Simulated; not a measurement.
# Vibrations at H_S in CaS (Fm-3m)

Which modes are local to H_S in CaS (Fm-3m), and how do they shift with mass?

Program: an electronic-structure code. Level of theory: plane-wave PAW DFT, LDA; finite-displacement force constants among the atoms nearest to a defect, the others at rest. Results are calculated unless marked as measured.

## Step 1: The structure

The cell holds 54 atoms: 27 Ca, 26 S and 1 H. Cell: a = 11.803 Å, b = 11.803 Å, c = 11.803 Å, α = 60.0°, β = 60.0°, γ = 60.0°. It derives from CaS (space group Fm-3m). Nearest the centre at fractional (0.500, 0.500, 0.500): H28 at 0.01 Å, Ca45 at 2.84 Å, Ca47 at 2.84 Å, Ca51 at 2.84 Å, Ca29 at 2.84 Å, Ca35 at 2.85 Å, Ca33 at 2.85 Å, S40 at 3.89 Å. The cell carries charge +1.

The cell's shortest repeat is 11.8 Å.

## Step 2: Vibrational modes, charge +1

Displacing only the atoms next to the defect is far cheaper than the whole cell and serves for modes that stay there; each atom costs up to six self-consistent solves.

The 7 atoms nearest to the defect's light atom are displaced in turn, the others stay at rest.

Contents of phon.qp1/input.yaml:

```yaml
crystal:
  lattice:
    - [0.0, 8.34618691, 8.34618691]
    - [8.34618691, 0.0, 8.34618691]
    - [8.34618691, 8.34618691, 0.0]
  atoms:
    - { symbol: Ca, position: [-0.00072305303, 0.00052141322, 0.00011005252] }
    - { symbol: S, position: [0.16573851281, 0.1670373671, 0.16662051362] }
    - { symbol: Ca, position: [-0.00075377081, 0.00054347351, 0.33358467843] }
    - { symbol: S, position: [0.16570041279, 0.16703990577, 0.50060933849] }
    - { symbol: Ca, position: [-0.00071333126, 0.00048567527, 0.66657290057] }
    - { symbol: S, position: [0.16601312056, 0.16722994377, 0.83339148098] }
    - { symbol: Ca, position: [-0.00072517157, 0.33402069678, 9.382177e-05] }
    - { symbol: S, position: [0.16572597562, 0.50106345937, 0.16658753751] }
    - { symbol: Ca, position: [-1.05677e-05, 0.33363264213, 0.33315911634] }
    - { symbol: S, position: [0.16864264766, 0.50050836213, 0.50012167741] }
    - { symbol: Ca, position: [-0.00071243142, 0.33399408929, 0.66661401724] }
    - { symbol: S, position: [0.16867480852, 0.50053235381, 0.83067202653] }
    - { symbol: Ca, position: [-0.0007027715, 0.66703536277, 5.1824e-05] }
    - { symbol: S, position: [0.16599181305, 0.83381054334, 0.16683158272] }
    - { symbol: Ca, position: [-0.00074028159, 0.66700831219, 0.33362076689] }
    - { symbol: S, position: [0.16867689992, 0.83108266327, 0.50009989752] }
    - { symbol: Ca, position: [-0.00149582037, 0.66744027623, 0.6670094806] }
    - { symbol: S, position: [0.16599891674, 0.83380013365, 0.83334659367] }
    - { symbol: Ca, position: [0.33281482205, 0.00050350657, 0.0001050553] }
    - { symbol: S, position: [0.49969438683, 0.16705047349, 0.16661930961] }
    - { symbol: Ca, position: [0.3323224919, 0.00126372444, 0.33318859632] }
    - { symbol: S, position: [0.49921044222, 0.17000344888, 0.50009286533] }
    - { symbol: Ca, position: [0.33276595814, 0.00052940307, 0.66659110209] }
    - { symbol: S, position: [0.49926863284, 0.1699996096, 0.8306576117] }
    - { symbol: Ca, position: [0.3323334716, 0.33362603442, 0.00085153639] }
    - { symbol: S, position: [0.49922824, 0.50052600783, 0.16954547156] }
    - { symbol: Ca, position: [0.33229497362, 0.33361290689, 0.33319629904] }
    - { symbol: H, position: [0.49877300446, 0.5007062363, 0.5002135649] }
    - { symbol: Ca, position: [0.32901399101, 0.33032841012, 0.67032308424] }
    - { symbol: S, position: [0.49927726255, 0.50052673742, 0.83065876729] }
    - { symbol: Ca, position: [0.33276406387, 0.66703600635, 8.56474e-05] }
    - { symbol: S, position: [0.49926308904, 0.83107565566, 0.16954818459] }
    - { symbol: Ca, position: [0.32902820965, 0.67072732245, 0.32988520631] }
    - { symbol: S, position: [0.49928079689, 0.83109465336, 0.50005307998] }
    - { symbol: Ca, position: [0.32906174025, 0.67076188286, 0.67029292106] }
    - { symbol: S, position: [0.49877782538, 0.83399913012, 0.83358195001] }
    - { symbol: Ca, position: [0.66574551093, 0.00055230298, 0.0001011349] }
    - { symbol: S, position: [0.83252327074, 0.16723909342, 0.16682220483] }
    - { symbol: Ca, position: [0.66571748704, 0.00055603339, 0.33359937233] }
    - { symbol: S, position: [0.82976301085, 0.16999575712, 0.50010142805] }
    - { symbol: Ca, position: [0.66615360499, -0.00023942787, 0.66702126946] }
    - { symbol: S, position: [0.83256948299, 0.16721017538, 0.83341507898] }
    - { symbol: Ca, position: [0.66576759926, 0.33403786263, 0.00010389051] }
    - { symbol: S, position: [0.82982055793, 0.50053805583, 0.16950930123] }
    - { symbol: Ca, position: [0.66951525458, 0.33025937449, 0.32980790681] }
    - { symbol: S, position: [0.82977370573, 0.50053685758, 0.50009684327] }
    - { symbol: Ca, position: [0.66958337111, 0.33019218725, 0.67045412715] }
    - { symbol: S, position: [0.8327696922, 0.50002601437, 0.83356951319] }
    - { symbol: Ca, position: [0.66621306316, 0.66742660076, -0.00068223217] }
    - { symbol: S, position: [0.83256072454, 0.83382855709, 0.16679326985] }
    - { symbol: Ca, position: [0.66958624195, 0.67086537492, 0.32974112413] }
    - { symbol: S, position: [0.83271261944, 0.83406283412, 0.49959177771] }
    - { symbol: Ca, position: [0.66618170885, 0.66743738489, 0.66700627524] }
    - { symbol: S, position: [0.83275036953, 0.83402060258, 0.83357384929] }
  host:
    repeats: [3, 3, 3]
    atoms:
      - { symbol: Ca, position: [0.0, 0.0, 0.0] }
      - { symbol: S, position: [0.5, 0.5, 0.5] }
total_charge: 1
basis:
  ecutwfc: 420
  xc_grid: 2
hamiltonian:
  xc: lda
kpoints:
  mp_grid: { grid: [1, 1, 1] }
scf:
  occupations: { method: fermi_dirac, width: 0.01 }
  max_iter: 60
output: {}
checkpoint:
  read: "../qp1.relax_smeared.run"
  write: "../phon.qp1.run"
  compress: false
  write_wavefunctions: false
  write_every: 100000
phonons:
  supercell: [1, 1, 1]
  displaced_sites: [27, 28, 32, 34, 44, 46, 50]
```

Started as:

```
$ dft run input.yaml --threads 4 --pin off --max-ram 7536MiB --backend cpu --events-out ev --progress --plain --runs-dir out
```

Numbers of over 12 decimals in the logs are rounded to 6 here.

The program printed:

```text
[... repeated set-up lines and file paths are left out, and long positions are rounded to six places ...]
Engine: dft, aarch64-unknown-linux-gnu
Pseudopotentials: kind: paw
Pseudopotential: Ca, paw, valence charge 10, recommended cutoff 420 eV (normal), Ca.paw
Pseudopotential: S, paw, valence charge 6, recommended cutoff 420 eV (normal), S.paw
Pseudopotential: H, paw, valence charge 1, recommended cutoff 420 eV (normal), H.paw
Functional definition: SPW92
  exchange = slater_x
  correlation = pw_c
Crystal: 54 atoms, lattice volume = 1162.771 Å³
Basis set: ecut = 420 eV, 22659 PW (Γ), exchange–correlation on 160×160×160 points (8 copies of the dense FFT grid, shifted against one another)
Bands: 267, of which v1, the nominal top of the filled ones, is band 213 counted from 1 (212 counted from 0)
Symmetry: 1 space group operations
k-points: 1
Non-local potential: Ca, projectors of the file, l = 0: 3, l = 1: 2, l = 2: 2
Non-local potential: S, projectors of the file, l = 0: 2, l = 1: 2, l = 2: 2
Non-local potential: H, projectors of the file, l = 0: 2, l = 1: 1
PAW form: soft (Blöchl's): semilocal exchange-correlation on the pseudo side does not see the compensation charge
PAW frozen core: Ca, regenerated for the run's functional, and the local potential with it (the file was generated under x = pbe(κ = 0.804, μ = 0.219515), c = pbe(β = 0.066725))
PAW frozen core: S, regenerated for the run's functional, and the local potential with it (the file was generated under x = pbe(κ = 0.804, μ = 0.219515), c = pbe(β = 0.066725))
PAW one-centre angular grid: Ca, 110 points (default); XC on 64 Gauss nodes
PAW one-centre angular grid: S, 110 points (default); XC on 64 Gauss nodes
PAW one-centre angular grid: H, 110 points (default); XC on 64 Gauss nodes
Initial density: read from a saved state, or passed on in memory by an earlier SCF of this step, an earlier step, the calling program or the single point that the run made first
Initial wavefunctions: those read from a saved state, or passed on in memory by an earlier step or the calling program
Functional: x = slater, c = lda
iter 1 solved again at ethr=3.96e-12 eV; its pass at ethr=3.10e-3 eV (dr2=1.69e-8 eV) is discarded
SCF iter   1: F=—  HF=-70609.665716 eV  |F-HF|=—  |Δ(HF+E_count)|=         —  Δρ=8.05e-7  dr2=1.69e-8  ethr=3.96e-12  ⟨swp⟩=2.0  Hψ=750  notcnv=0
preconditioner: auto → Resta (q_TF=auto, 2.308 Å⁻¹)  ε∞=2.9  [insulator: Δε(μ)=2.398 eV  Ē_g=15.347 eV  σ=0.010 eV  W_gap=1.00  n_scr=258 (ndim 8)  ℏωp=21.0 eV  f_vac=0.000  D(μ)=0.00/eV (n_scr^D=0)  ε∞_Penn≈2.9]
SCF iter   2: F=—  HF=-70609.665716 eV  |F-HF|=—  |Δ(HF+E_count)|=   1.00e-9  Δρ=4.48e-7  dr2=3.03e-9  ethr=3.96e-12  ⟨swp⟩=2.0  Hψ=341  notcnv=0
SCF iter   3: F=—  HF=-70609.665716 eV  |F-HF|=—  |Δ(HF+E_count)|=  5.53e-10  Δρ=1.94e-7  dr2=6.51e-10  ethr=1.00e-12  ⟨swp⟩=2.0  Hψ=306  notcnv=0
SCF iter   4: F=-70609.665716 eV  HF=-70609.665716 eV  |F-HF|=2.91e-11  |Δ(HF+E_count)|=  1.46e-10  Δρ=1.53e-8  dr2=4.18e-12  ethr=1.00e-12  ⟨swp⟩=3.0  Hψ=938  notcnv=0
SCF 1 converged in 4 iterations: F = -70609.665716 eV  dr2 = 4.18e-12
[...]
SCF 2 converged in 7 iterations: F = -70609.665696 eV  dr2 = 2.10e-12
[...]
SCF 3 converged in 4 iterations: F = -70609.665696 eV  dr2 = 3.30e-13
[...]
SCF 4 converged in 7 iterations: F = -70609.665697 eV  dr2 = 2.08e-12
[...]
SCF 5 converged in 4 iterations: F = -70609.665695 eV  dr2 = 3.25e-13
[...]
SCF 6 converged in 7 iterations: F = -70609.665697 eV  dr2 = 3.62e-12
[...]
SCF 7 converged in 4 iterations: F = -70609.665707 eV  dr2 = 4.04e-13
[...]
SCF 8 converged in 7 iterations: F = -70609.665698 eV  dr2 = 2.13e-12
[...]
SCF 9 converged in 4 iterations: F = -70609.665694 eV  dr2 = 3.29e-13
[...]
SCF 10 converged in 7 iterations: F = -70609.665697 eV  dr2 = 3.50e-12
[...]
SCF 11 converged in 3 iterations: F = -70609.665706 eV  dr2 = 5.33e-12
[...]
SCF 12 converged in 7 iterations: F = -70609.665696 eV  dr2 = 2.06e-12
[...]
SCF 13 converged in 4 iterations: F = -70609.665696 eV  dr2 = 3.35e-13
[...]
SCF 14 converged in 7 iterations: F = -70609.665705 eV  dr2 = 3.73e-12
[...]
SCF 39 converged in 4 iterations: F = -70609.665695 eV  dr2 = 3.23e-13
[...]
SCF 40 converged in 7 iterations: F = -70609.665697 eV  dr2 = 2.07e-12
[...]
SCF 41 converged in 4 iterations: F = -70609.665695 eV  dr2 = 3.30e-13
[...]
SCF 42 converged in 7 iterations: F = -70609.665698 eV  dr2 = 3.61e-12
[...]
SCF 43 converged in 4 iterations: F = -70609.665705 eV  dr2 = 4.40e-13
SCF converged after 4 iterations
Free energy (F): -70609.665716 eV
Harris-Foulkes:  -70609.665716 eV  (|F-HF|=2.91e-11)
Internal energy: -70609.665716 eV  (E = F + TS)
E sigma→0 (E₀):  -70609.665716 eV
Fermi energy:    7.529638 eV
--- Per-component energies (eV) ---
  E_band       = -3422.211718
  E_kinetic    = 10367.729818
  E_local      = -21785.532982  (includes V_loc(G=0)·N_el)
  E_nonlocal   = 2568.098171
  E_hartree    = 7148.538130
  E_xc         = -6210.194353
  E_vxc        = -6945.176979  (∫ρ·V_xc dr)
  E_paw        = -36829.968117  (= ΣΔE_a)
  E_vpaw       = -1924.404910  (= ΣTr[D̂ρ^β])
  E_aug_tail   = -0.001085  (compensation charges beyond the density's cutoff)
  E_ewald      = -25879.963910
  E_core_change = 11.628612  (= ΣΔE_core)
  E_smearing   = -0.000000  (= −TS)
  E_closure    = -0.000000  (closes the sum)
  E_deformation_potential = 15.265080  (in the stress; not in F)
  Σ components = -70609.665716   (vs F -70609.665716, Δ=0.00e0)
--- Forces (eV/Å), atoms counted from 1 ---
  atom   1  Ca    -0.00126315     0.00072801     0.00057431
  atom   2  S     -0.00114754     0.00002220     0.00083858
  [... 25 atoms left out ...]
  atom  28  H     -0.00126536     0.00101241     0.00090687
  atom  29  Ca     0.00005368     0.00043873    -0.00198711
  [... 3 atoms left out ...]
  atom  33  Ca     0.00089374    -0.00187164    -0.00007201
  [... 1 atom left out ...]
  atom  35  Ca     0.00153340    -0.00027591    -0.00166248
  [... 4 atoms left out ...]
  atom  40  S     -0.00181270     0.00243860     0.00049897
  [... 3 atoms left out ...]
  atom  44  S     -0.00097285     0.00004447     0.00088828
  atom  45  Ca    -0.00051562     0.00015035    -0.00015695
  atom  46  S     -0.00058815     0.00287012     0.00208132
  atom  47  Ca    -0.00054270    -0.00143096     0.00050241
  [... 3 atoms left out ...]
  atom  51  Ca     0.00031189     0.00049460    -0.00132835
  [... 3 atoms left out ...]
  max |Σ_I F_I| component: 4.57e-7 eV/Å
--- Band table (eV) ---
  k-point 0: bands = ["-32.4415", "-32.4377", "-32.4370", "-32.4370", [... 259 left out ...] "11.7906", "11.8045", "11.8047", "11.8048"]
--- Phonons: 42 displaced members + reference (amplitude 0.0025 Å, Σ member SCF iterations 227) ---
  symmetry images taken by strict's conditions (phonons.symmetry_images: auto; settled by no image being taken that strict refuses)
  force constants formed among 7 of 54 sites (H 27, Ca 28, Ca 32, Ca 34, Ca 44, Ca 46, Ca 50); the other 47 at rest. The modes move the named sites alone.
  the frequencies, the zero-point energy and the sums are of the block with the acoustic sum rule laid on its rows. Row sums over every site: 1.3e-4 eV/Å² at the most
  transpose residual: 7.0e-5 eV/Å²
  largest component of a force at the reference: 2.0e-3 eV/Å on a named site, 3.0e-3 eV/Å on a site at rest
  frequencies among the named sites at Γ of the cell (cm⁻¹): 154.06 154.08 154.08 160.35 160.40 185.08 185.11 185.11 200.26 200.29 200.31 202.27 202.30 202.32 218.43 228.86 228.88 228.89 482.94 482.98 483.15
  unstable modes among the named sites: 0
  frequencies as built, with no sum rule (cm⁻¹): 154.06 154.08 154.08 160.34 160.40 185.08 185.11 185.11 200.26 200.29 200.31 202.27 202.29 202.32 218.42 228.86 228.88 228.89 482.95 482.98 483.15
  zero-point energy: 0.303770 eV/cell   skipped modes (ω ≤ 0): 0
  not written: the harmonic force-constant file, the file of eigenvectors (these modes' are written with the force constants), the density of states and the dispersion, which are of every site
```

Elapsed: 4.4 min, on 4 threads of Arm Neoverse V1, shared host; peak memory 1.2 GiB; 17 min of CPU time.

Frequencies (cm⁻¹): 154, 154, 154, 160, 160, 185, 185, 185, 200, 200, 200, 202, 202, 202, 218, 229, 229, 229, 483, 483, 483.

The highest modes, neighbours within 0.3 cm⁻¹ together, with the atoms that hold the largest share of the mass-weighted motion:

```tsv
mode (cm⁻¹)	modes	mostly on	share
483	3	H28	0.96
229	3	6 Ca atoms	1.00
218	1	6 Ca atoms	1.00
202	3	6 Ca atoms	1.00
```

Displacements in the mode at 483 cm⁻¹ (one member of the set), the longest set to 1:

```tsv
atom	x	y	z
H28	-0.96	0.25	-0.15
```

The same force constants with one atom's mass changed (harmonic; one of equivalent atoms and modes; a selection: the three modes with most weight on each atom were tried, and rows pass where the shift fits the atom's share). 0.113 u is the muon, whose zero-point motion makes the harmonic value poor.

```tsv
atom	mass (u)	new mass (u)	mode (cm⁻¹)	with the new mass (cm⁻¹)	old over new
H28	1.008	0.113	483	1415	0.341
H28	1.008	2.014	483	350	1.379
H28	1.008	3.016	483	296	1.635
```

## Step 3: Summary of results

| Property | Result |
| --- | --- |
| atoms displaced | 7 |
| highest modes | 483 (3 modes), 229 (3 modes), 218, 202 (3 modes) cm⁻¹ |
| highest mode lies on | H28, share 0.96 |

The highest mode among the displaced atoms lies at 483 cm⁻¹, with a share of 0.96 on H28. More than 3 % above the host's highest zone-centre mode (358 cm⁻¹, from a linear-response run of the host's unit cell, which may be at another functional or a lower cutoff, so it is good to some per cent) lie 483 cm⁻¹ (3 modes, H28). A mode above the host's spectrum can't spread into the crystal, and holding atoms can only lower the highest mode, so that one is local unless the host has higher modes off the zone centre. In the relaxed cell the nearest neighbours of H28 are Ca33 at 2.84 Å, Ca35 at 2.84 Å and Ca29 at 2.84 Å. Deuterium moves the 483 cm⁻¹ mode to 350 cm⁻¹, a ratio of 1.379 against √2 = 1.414 for a hydrogen on a fixed wall. The deuterium mode falls into the host's spectrum, where it can mix. Limits: harmonic modes at zero temperature, the far atoms held, one cell of 54 atoms sampled at the zone centre, and LDA's own bond lengths, which move frequencies by a few per cent.

[Logs are printed without paths, hosts, clocks, repeated set-up lines and the standing remarks that a program may print on its own settings, such as how far it seeks lower states.]

[Hosts, paths, dates, database ids (printed as entryN), source tags and the programs' standing remarks are cut or masked in the printed files.]

[For some hosts the program warned that the k-mesh of the response run may be too coarse for force constants and the static dielectric constant; such warnings are not shown here.]
